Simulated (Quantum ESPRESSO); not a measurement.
# MgS (F-43m): modes at Γ and the response to a field, part 3 of 4

Which modes does MgS (F-43m) have at the zone centre?

Quantum ESPRESSO 7.5; DFT LDA, scalar-relativistic, plane waves, PseudoDojo norm-conserving pseudopotentials.

So far. Step 6 (Zone-centre analysis): The rule moves no optical mode by more than 0.1 cm⁻¹. Step 7 (The LO-TO splitting (1 0 0)): The field moves one mode, from 343 to 431 cm⁻¹; the others stay.

**9. Zone-centre response, volume × 0.94**

It starts from a fresh copy of the ground state of step 8.

ph.in reads:

```
phonons
&INPUTPH
  prefix = 'x'
  outdir = './tmp'
  fildyn = 's.dyn'
  tr2_ph = 1.0d-18
  epsil  = .true.
/
0.000000000000 0.000000000000 0.000000000000
```

The run is started by

```sh
> OMP_NUM_THREADS=1 mpirun -n 4 ph.x -nk 4 -in ph.in > ph.out
```

Log:

```text
[banners, grids, parts of the stress and lines that vanish by symmetry left out]
[banner, memory and clock lines left out]
Program PHONON v.7.5

     ./tmp/x.save/

     IMPORTANT: XC functional enforced from input :
     Exchange-correlation= PW
                           (   1   4   0   0   0   0   0)
     Any further DFT definition will be discarded
     Please, verify this is what you really want

     G-vector sticks info

     Reading collected, re-writing distributed wavefunctions in ./tmp/

     Number and degeneracy of irreps per q-point
       N         xq(1)         xq(2)         xq(3)   N irreps
       1   0.000000000   0.000000000   0.000000000       2
        3   3

     Calculation of q =    0.0000000   0.0000000   0.0000000

     phonons

     bravais-lattice index     =            2
     lattice parameter (alat)  =      10.3596  a.u.
     unit-cell volume          =     277.9526 (a.u.)^3
     number of atoms/cell      =            2
     number of atomic types    =            2
     kinetic-energy cut-off    =      92.0000  Ry
     charge density cut-off    =     368.0000  Ry
     convergence threshold     =      1.0E-18
     beta                      =       0.7000
     number of iterations used =            4
     Exchange-correlation= PW
                           (   1   4   0   0   0   0   0)

     celldm(1)=   10.35961  celldm(2)=    0.00000  celldm(3)=    0.00000
     celldm(4)=    0.00000  celldm(5)=    0.00000  celldm(6)=    0.00000

     crystal axes: (cart. coord. in units of alat)
               a(1) = ( -0.5000  0.0000  0.5000 )
               a(2) = (  0.0000  0.5000  0.5000 )
               a(3) = ( -0.5000  0.5000  0.0000 )

     reciprocal axes: (cart. coord. in units 2 pi/alat)
               b(1) = ( -1.0000 -1.0000  1.0000 )
               b(2) = (  1.0000  1.0000  1.0000 )
               b(3) = ( -1.0000  1.0000 -1.0000 )

     Atoms inside the unit cell:

     Cartesian axes

     site n.  atom      mass           positions (alat units)
        1  Mg     24.3050   tau(    1) = (    0.00000    0.00000    0.00000  )
        2  S      32.0600   tau(    2) = (   -0.75000    0.75000    0.75000  )

     Computing dynamical matrix for
                    q = (   0.0000000   0.0000000   0.0000000 )

     25 Sym.Ops. (with q -> -q+G )

     G cutoff = 1000.4037  (  33223 G-vectors)     FFT grid: ( 45, 45, 45)
     number of k points=    29
                       cart. coord. in units 2pi/alat
        k(    1) = (   0.0000000   0.0000000   0.0000000), wk =   0.0039062
        k(    2) = (  -0.1250000   0.1250000  -0.1250000), wk =   0.0312500
        k(    3) = (  -0.2500000   0.2500000  -0.2500000), wk =   0.0312500
        [... further k-points left out ...]

     PseudoPot. # 1 for Mg read from file:
     ./pseudo/Mg.upf
     Pseudo is Norm-conserving, Zval = 10.0
     Using radial grid of 1510 points,  4 beta functions with:
                l(1) =   0
                l(2) =   0
                l(3) =   1
                l(4) =   1

     PseudoPot. # 2 for S  read from file:
     ./pseudo/S.upf
     Pseudo is Norm-conserving + core correction, Zval =  6.0
     Using radial grid of 1132 points,  6 beta functions with:
                l(1) =   0
                l(2) =   0
                l(3) =   1
                l(4) =   1
                l(5) =   2
                l(6) =   2

     Mode symmetry, T_d (-43m)  point group:

     Electric field:
     Dielectric constant
     Born effective charges as d Force / d E

     Atomic displacements:
     There are    2 irreducible representations

     Representation     1      3 modes -  To be done

     Representation     2      3 modes -  To be done

     Alpha used in Ewald sum =   2.8000

     Electric Fields Calculation

      iter #   1   av.it.:   6.8
      thresh= 1.000E-02 alpha_mix =  0.700 |ddv_scf|^2 =  8.470E-08

      iter #   2   av.it.:  12.8
      thresh= 2.910E-05 alpha_mix =  0.700 |ddv_scf|^2 =  1.121E-08

      iter #   3   av.it.:  12.5
      thresh= 1.059E-05 alpha_mix =  0.700 |ddv_scf|^2 =  5.307E-11

      iter #   4   av.it.:  12.8
      thresh= 7.285E-07 alpha_mix =  0.700 |ddv_scf|^2 =  4.767E-13

      iter #   5   av.it.:  12.3
      thresh= 6.904E-08 alpha_mix =  0.700 |ddv_scf|^2 =  2.826E-15

      iter #   6   av.it.:  12.7
      thresh= 5.316E-09 alpha_mix =  0.700 |ddv_scf|^2 =  1.394E-17

      iter #   7   av.it.:  13.6
      thresh= 3.734E-10 alpha_mix =  0.700 |ddv_scf|^2 =  5.206E-20

     End of electric fields calculation

          Dielectric constant in cartesian axis

          (       4.235343995      -0.000000000      -0.000000000 )
          (      -0.000000000       4.235343995      -0.000000000 )
          (       0.000000000      -0.000000000       4.235343995 )

          Effective charges (d Force / dE) in cartesian axis without acoustic sum rule applied (asr)

           atom    1  Mg    Mean Z*:        1.83962
      Ex  (        1.83962        0.00000        0.00000 )
      Ey  (        0.00000        1.83962        0.00000 )
      Ez  (        0.00000        0.00000        1.83962 )
           atom    2  S     Mean Z*:       -1.84219
      Ex  (       -1.84219       -0.00000       -0.00000 )
      Ey  (       -0.00000       -1.84219        0.00000 )
      Ez  (       -0.00000        0.00000       -1.84219 )

          Effective charges Sum: Mean:       -0.00257
             -0.00257        0.00000        0.00000
             -0.00000       -0.00257        0.00000
              0.00000        0.00000       -0.00257

          Effective charges (d Force / dE) in cartesian axis with asr applied:
           atom    1  Mg    Mean Z*:        1.84091
      E*x (        1.84091        0.00000        0.00000 )
      E*y (        0.00000        1.84091       -0.00000 )
      E*z (        0.00000        0.00000        1.84091 )
           atom    2  S     Mean Z*:       -1.84091
      E*x (       -1.84091       -0.00000       -0.00000 )
      E*y (       -0.00000       -1.84091        0.00000 )
      E*z (       -0.00000       -0.00000       -1.84091 )

     Representation #   1 modes #   1   2   3

     Self-consistent Calculation

      iter #   1   av.it.:   6.8
      thresh= 1.000E-02 alpha_mix =  0.700 |ddv_scf|^2 =  1.252E-07

      iter #   2   av.it.:  13.0
      thresh= 3.538E-05 alpha_mix =  0.700 |ddv_scf|^2 =  1.482E-08

      iter #   3   av.it.:  12.6
      thresh= 1.217E-05 alpha_mix =  0.700 |ddv_scf|^2 =  1.338E-10

      iter #   4   av.it.:  12.6
      thresh= 1.157E-06 alpha_mix =  0.700 |ddv_scf|^2 =  4.063E-13

      iter #   5   av.it.:  13.1
      thresh= 6.374E-08 alpha_mix =  0.700 |ddv_scf|^2 =  5.393E-15

      iter #   6   av.it.:  13.0
      thresh= 7.343E-09 alpha_mix =  0.700 |ddv_scf|^2 =  3.140E-17

      iter #   7   av.it.:  13.4
      thresh= 5.604E-10 alpha_mix =  0.700 |ddv_scf|^2 =  5.859E-20

     End of self-consistent calculation

     Convergence has been achieved

     Representation #   2 modes #   4   5   6

     Self-consistent Calculation

      iter #   1   av.it.:   8.9
      thresh= 1.000E-02 alpha_mix =  0.700 |ddv_scf|^2 =  1.401E-06

      iter #   2   av.it.:  13.8
      thresh= 1.183E-04 alpha_mix =  0.700 |ddv_scf|^2 =  1.187E-08

      iter #   3   av.it.:  13.7
      thresh= 1.089E-05 alpha_mix =  0.700 |ddv_scf|^2 =  1.314E-09

      iter #   4   av.it.:  13.0
      thresh= 3.625E-06 alpha_mix =  0.700 |ddv_scf|^2 =  1.889E-11

      iter #   5   av.it.:  13.4
      thresh= 4.346E-07 alpha_mix =  0.700 |ddv_scf|^2 =  1.899E-13

      iter #   6   av.it.:  13.5
      thresh= 4.357E-08 alpha_mix =  0.700 |ddv_scf|^2 =  8.173E-16

      iter #   7   av.it.:  13.5
      thresh= 2.859E-09 alpha_mix =  0.700 |ddv_scf|^2 =  1.413E-17

      iter #   8   av.it.:  13.8
      thresh= 3.759E-10 alpha_mix =  0.700 |ddv_scf|^2 =  2.267E-19

     End of self-consistent calculation

     Convergence has been achieved

     Number of q in the star =    1
     List of q in the star:
          1   0.000000000   0.000000000   0.000000000

          Dielectric constant in cartesian axis

          (       4.235343995      -0.000000000      -0.000000000 )
          (      -0.000000000       4.235343995      -0.000000000 )
          (       0.000000000      -0.000000000       4.235343995 )

          Effective charges (d Force / dE) in cartesian axis without acoustic sum rule applied (asr)

           atom    1  Mg    Mean Z*:        1.83962
      Ex  (        1.83962        0.00000        0.00000 )
      Ey  (        0.00000        1.83962        0.00000 )
      Ez  (        0.00000        0.00000        1.83962 )
           atom    2  S     Mean Z*:       -1.84219
      Ex  (       -1.84219       -0.00000       -0.00000 )
      Ey  (       -0.00000       -1.84219        0.00000 )
      Ez  (       -0.00000        0.00000       -1.84219 )

          Effective charges Sum: Mean:       -0.00257
             -0.00257        0.00000        0.00000
             -0.00000       -0.00257        0.00000
              0.00000        0.00000       -0.00257

          Effective charges (d Force / dE) in cartesian axis with asr applied:
           atom    1  Mg    Mean Z*:        1.84091
      E*x (        1.84091        0.00000        0.00000 )
      E*y (        0.00000        1.84091       -0.00000 )
      E*z (        0.00000        0.00000        1.84091 )
           atom    2  S     Mean Z*:       -1.84091
      E*x (       -1.84091       -0.00000       -0.00000 )
      E*y (       -0.00000       -1.84091        0.00000 )
      E*z (       -0.00000       -0.00000       -1.84091 )

     Diagonalizing the dynamical matrix

     q = (    0.000000000   0.000000000   0.000000000 )

 **************************************************************************
     freq (    1) =       0.135333 [THz] =       4.514214 [cm-1]
     freq (    2) =       0.135333 [THz] =       4.514214 [cm-1]
     freq (    3) =       0.135333 [THz] =       4.514214 [cm-1]
     freq (    4) =      11.305085 [THz] =     377.097060 [cm-1]
     freq (    5) =      11.305085 [THz] =     377.097060 [cm-1]
     freq (    6) =      11.305085 [THz] =     377.097060 [cm-1]
 **************************************************************************

     Mode symmetry, T_d (-43m)  point group:

     freq (   1-   3) =          4.5  [cm-1]   --> T_2  G_15 P_4   I+R
     freq (   4-   6) =        377.1  [cm-1]   --> T_2  G_15 P_4   I+R
```

Run time: 2.2 min. Hardware: 4 MPI ranks of Intel Xeon Platinum 8488C (Sapphire Rapids), shared host.

Read from the output:

| Quantity | Value |
| --- | --- |
| miss of the charge sum rule | 0.002570 e |
| largest acoustic frequency at the zone centre before the sum rule | 4.51 cm⁻¹ |
| highest optical zone-centre mode (no LO-TO term) | 377.1 cm⁻¹ |
| lowest optical zone-centre mode | 377.1 cm⁻¹ |
| mean high-frequency dielectric constant | 4.235 |
| largest Born charge in size (third of the trace) | 1.842 e |

Born charge (rows field, columns displacement), before the sum rule (e), principal values of the symmetric part by kind of site:

| atom | atoms with these values | low | middle | high | mean |
| --- | --- | --- | --- | --- | --- |
| Mg1 | 1 | 1.84 | 1.84 | 1.84 | 1.84 |
| S2 | 1 | -1.84 | -1.84 | -1.84 | -1.84 |

In full for Mg1:

```
1.84 0.00 0.00
0.00 1.84 0.00
0.00 0.00 1.84
```

High-frequency dielectric tensor:

```
4.24 0.00 0.00
0.00 4.24 0.00
0.00 0.00 4.24
```

The highest optical mode without the LO-TO term lies at 377.1 cm⁻¹.

**10. Self-consistent run for the response, volume × 0.97**

scf.in reads:

```
&CONTROL
  calculation = 'scf'
  prefix      = 'x'
  outdir      = './tmp'
  pseudo_dir  = './pseudo'
  tprnfor     = .true.
  tstress     = .true.
/
&SYSTEM
  ibrav       = 2
  celldm(1)   = 10.46867115
  nat         = 2
  ntyp        = 2
  ecutwfc     = 92.0
  occupations = 'fixed'
  nbnd        = 10
/
&ELECTRONS
  conv_thr         = 1.0d-12
  mixing_beta      = 0.7
  electron_maxstep = 100
/
ATOMIC_SPECIES
 Mg     24.3050  Mg.upf
 S      32.0600  S.upf
ATOMIC_POSITIONS crystal
 Mg     0.000000000   0.000000000   0.000000000
 S      0.750000000   0.750000000   0.750000000
K_POINTS automatic
 8 8 8 0 0 0
```

The run is started by

```sh
> OMP_NUM_THREADS=1 mpirun -n 4 pw.x -nk 4 -in scf.in > scf.out
```

Log:

```text
[banners, grids, parts of the stress and lines that vanish by symmetry left out]
[banner, memory and clock lines left out]
Program PWSCF v.7.5

[...]
kinetic-energy cutoff     =      92.0000  Ry
     charge density cutoff     =     368.0000  Ry
     scf convergence threshold =      1.0E-12
[...]
Exchange-correlation= SLA  PW   NOGX NOGC
                           (   1   4   0   0   0   0   0)
[...]
24 Sym. Ops. (no inversion) found
[...]
number of k points=    29
[...]
End of self-consistent calculation
[...]
highest occupied, lowest unoccupied level (ev):     3.4694    6.9769
!    total energy              =    -140.88559803 Ry
[...]
convergence has been achieved in  11 iterations
[...]
atom    1 type  1   force =     0.00000000    0.00000000    0.00000000
     atom    2 type  2   force =     0.00000000    0.00000000    0.00000000
     Total force =     0.000000     Total SCF correction =     0.000000
[...]
total   stress  (Ry/bohr**3)                   (kbar)     P=       19.86
[...]
XML data file, charge density, pseudopotentials, collected wavefunctions
```

It took 7.9 s on 4 MPI ranks.

Read from the output:

| Quantity | Value |
| --- | --- |
| volume per atom | 21.25 Å³ |
| pressure | 1.986 GPa |
| gap on the k-mesh | 3.507 eV |

**11. Zone-centre response, volume × 0.97**

It starts from a fresh copy of the ground state of step 10.

ph.in is that of step 9.

The run is started by

```sh
> OMP_NUM_THREADS=1 mpirun -n 4 ph.x -nk 4 -in ph.in > ph.out
```

Log:

```text
[banners, grids, parts of the stress and lines that vanish by symmetry left out]
[banner, memory and clock lines left out]
Program PHONON v.7.5

[...]
Exchange-correlation= PW
                           (   1   4   0   0   0   0   0)
[...]
kinetic-energy cut-off    =      92.0000  Ry
     charge density cut-off    =     368.0000  Ry
     convergence threshold     =      1.0E-18
[...]
Exchange-correlation= PW
                           (   1   4   0   0   0   0   0)
[...]
q = (   0.0000000   0.0000000   0.0000000 )
     25 Sym.Ops. (with q -> -q+G )
     G cutoff = 1021.5772  (  34327 G-vectors)     FFT grid: ( 45, 45, 45)
     number of k points=    29
[...]
Mode symmetry, T_d (-43m)  point group:
[...]
Dielectric constant
[...]
End of electric fields calculation
          Dielectric constant in cartesian axis
          (       4.221860575      -0.000000000      -0.000000000 )
[...]
Ey  (        0.00000        1.85704       -0.00000 )
      Ez  (       -0.00000       -0.00000        1.85704 )
           atom    2  S     Mean Z*:       -1.85955
      Ex  (       -1.85955       -0.00000       -0.00000 )
      Ey  (        0.00000       -1.85955       -0.00000 )
      Ez  (       -0.00000       -0.00000       -1.85955 )
          Effective charges Sum: Mean:       -0.00251
[...]
Effective charges (d Force / dE) in cartesian axis with asr applied:
           atom    1  Mg    Mean Z*:        1.85829
[...]
atom    2  S     Mean Z*:       -1.85829
[...]
q = (    0.000000000   0.000000000   0.000000000 )
[...]
freq (    1) =       0.136389 [THz] =       4.549446 [cm-1]
     freq (    2) =       0.136389 [THz] =       4.549446 [cm-1]
     freq (    3) =       0.136389 [THz] =       4.549446 [cm-1]
     freq (    4) =      10.785399 [THz] =     359.762176 [cm-1]
     freq (    5) =      10.785399 [THz] =     359.762176 [cm-1]
     freq (    6) =      10.785399 [THz] =     359.762176 [cm-1]
[...]
Mode symmetry, T_d (-43m)  point group:
     freq (   1-   3) =          4.5  [cm-1]   --> T_2  G_15 P_4   I+R
     freq (   4-   6) =        359.8  [cm-1]   --> T_2  G_15 P_4   I+R
```

Run time: 2.4 min. Hardware: 4 MPI ranks.

Numbers from this step:

```yaml
miss_of_the_charge_sum_rule: 0.002510 e
largest_acoustic_frequency_at_the_zone_centre_before_the_sum_rule: 4.55 cm⁻¹
highest_optical_zone_centre_mode_no_lo_to_term: 359.8 cm⁻¹
lowest_optical_zone_centre_mode: 359.8 cm⁻¹
mean_high_frequency_dielectric_constant: 4.222
largest_born_charge_in_size_third_of_the_trace: 1.860 e
```

Born charge (rows field, columns displacement), before the sum rule (e), principal values of the symmetric part by kind of site:

| atom | atoms with these values | low | middle | high | mean |
| --- | --- | --- | --- | --- | --- |
| Mg1 | 1 | 1.86 | 1.86 | 1.86 | 1.86 |
| S2 | 1 | -1.86 | -1.86 | -1.86 | -1.86 |

In full for Mg1:

```
1.86 0.00 0.00
0.00 1.86 0.00
0.00 0.00 1.86
```

The highest optical mode without the LO-TO term lies at 359.8 cm⁻¹, -17.3 from the run before.

**12. Self-consistent run for the response, volume × 1.03**

scf.in: that of step 10 with these lines changed.

```diff
@@ -10,3 +10,3 @@
   ibrav       = 2
-  celldm(1)   = 10.46867115
+  celldm(1)   = 10.68021645
   nat         = 2
```

The run is started by

```sh
> OMP_NUM_THREADS=1 mpirun -n 4 pw.x -nk 4 -in scf.in > scf.out
```

Log:

```text
[banners, grids, parts of the stress and lines that vanish by symmetry left out]
[banner, memory and clock lines left out]
Program PWSCF v.7.5

[...]
kinetic-energy cutoff     =      92.0000  Ry
     charge density cutoff     =     368.0000  Ry
     scf convergence threshold =      1.0E-12
[...]
Exchange-correlation= SLA  PW   NOGX NOGC
                           (   1   4   0   0   0   0   0)
[...]
24 Sym. Ops. (no inversion) found
[...]
number of k points=    29
[...]
End of self-consistent calculation
[...]
highest occupied, lowest unoccupied level (ev):     2.9529    6.1568
!    total energy              =    -140.88565771 Ry
[...]
convergence has been achieved in  11 iterations
[...]
atom    1 type  1   force =     0.00000000    0.00000000   -0.00000000
     atom    2 type  2   force =     0.00000000   -0.00000000    0.00000000
     Total force =     0.000000     Total SCF correction =     0.000000
[...]
total   stress  (Ry/bohr**3)                   (kbar)     P=      -17.13
[...]
XML data file, charge density, pseudopotentials, collected wavefunctions
```

Wall time 11 s (4 MPI ranks); 42 s of CPU time.

This step gave:

| Item | Value |
| --- | --- |
| volume per atom | 22.57 Å³ |
| pressure | -1.713 GPa |
| gap on the k-mesh | 3.204 eV |

**13. Linear response at Γ, volume × 1.03**

It starts from a fresh copy of the ground state of step 12.

ph.in is that of step 11.

The run is started by

```sh
> OMP_NUM_THREADS=1 mpirun -n 4 ph.x -nk 4 -in ph.in > ph.out
```

Log:

```text
[banners, grids, parts of the stress and lines that vanish by symmetry left out]
[banner, memory and clock lines left out]
Program PHONON v.7.5

[...]
Exchange-correlation= PW
                           (   1   4   0   0   0   0   0)
[...]
kinetic-energy cut-off    =      92.0000  Ry
     charge density cut-off    =     368.0000  Ry
     convergence threshold     =      1.0E-18
[...]
Exchange-correlation= PW
                           (   1   4   0   0   0   0   0)
[...]
q = (   0.0000000   0.0000000   0.0000000 )
     25 Sym.Ops. (with q -> -q+G )
     G cutoff = 1063.2813  (  36085 G-vectors)     FFT grid: ( 48, 48, 48)
     number of k points=    29
[...]
Mode symmetry, T_d (-43m)  point group:
[...]
Dielectric constant
[...]
End of electric fields calculation
          Dielectric constant in cartesian axis
          (       4.208093927      -0.000000000      -0.000000000 )
[...]
Ey  (        0.00000        1.89037        0.00000 )
      Ez  (       -0.00000        0.00000        1.89037 )
           atom    2  S     Mean Z*:       -1.89281
      Ex  (       -1.89281        0.00000        0.00000 )
      Ey  (        0.00000       -1.89281        0.00000 )
      Ez  (        0.00000        0.00000       -1.89281 )
          Effective charges Sum: Mean:       -0.00244
[...]
Effective charges (d Force / dE) in cartesian axis with asr applied:
           atom    1  Mg    Mean Z*:        1.89159
[...]
atom    2  S     Mean Z*:       -1.89159
[...]
q = (    0.000000000   0.000000000   0.000000000 )
[...]
freq (    1) =       0.071660 [THz] =       2.390335 [cm-1]
     freq (    2) =       0.071660 [THz] =       2.390335 [cm-1]
     freq (    3) =       0.071660 [THz] =       2.390335 [cm-1]
     freq (    4) =       9.826233 [THz] =     327.767837 [cm-1]
     freq (    5) =       9.826233 [THz] =     327.767837 [cm-1]
     freq (    6) =       9.826233 [THz] =     327.767837 [cm-1]
[...]
Mode symmetry, T_d (-43m)  point group:
     freq (   1-   3) =          2.4  [cm-1]   --> T_2  G_15 P_4   I+R
     freq (   4-   6) =        327.8  [cm-1]   --> T_2  G_15 P_4   I+R
```

The job ended after 2.7 min (4 MPI ranks).

This step gave:

```
miss of the charge sum rule                                       : 0.002440 e
largest acoustic frequency at the zone centre before the sum rule : 2.39 cm⁻¹
highest optical zone-centre mode (no LO-TO term)                  : 327.8 cm⁻¹
lowest optical zone-centre mode                                   : 327.8 cm⁻¹
mean high-frequency dielectric constant                           : 4.208
largest Born charge in size (third of the trace)                  : 1.893 e
```

Born charge (rows field, columns displacement), before the sum rule (e), principal values of the symmetric part by kind of site:

```csv
atom,atoms with these values,low,middle,high,mean
Mg1,1,1.89,1.89,1.89,1.89
S2,1,-1.89,-1.89,-1.89,-1.89
```

In full for S2:

```
-1.89  0.00  0.00
 0.00 -1.89  0.00
 0.00  0.00 -1.89
```

The highest optical mode without the LO-TO term lies at 327.8 cm⁻¹, -32.0 from the run before.

(Part 3 of 4 ends here.)

[Host names and launcher messages were left out of these logs when they were recorded.]

[Logs are printed without paths, hosts, clocks, repeated set-up lines and the standing remarks that a program may print on its own settings, such as how far it seeks lower states.]

[Hosts, paths, dates, database ids (printed as entryN), source tags and the programs' standing remarks are cut or masked in the printed files.]
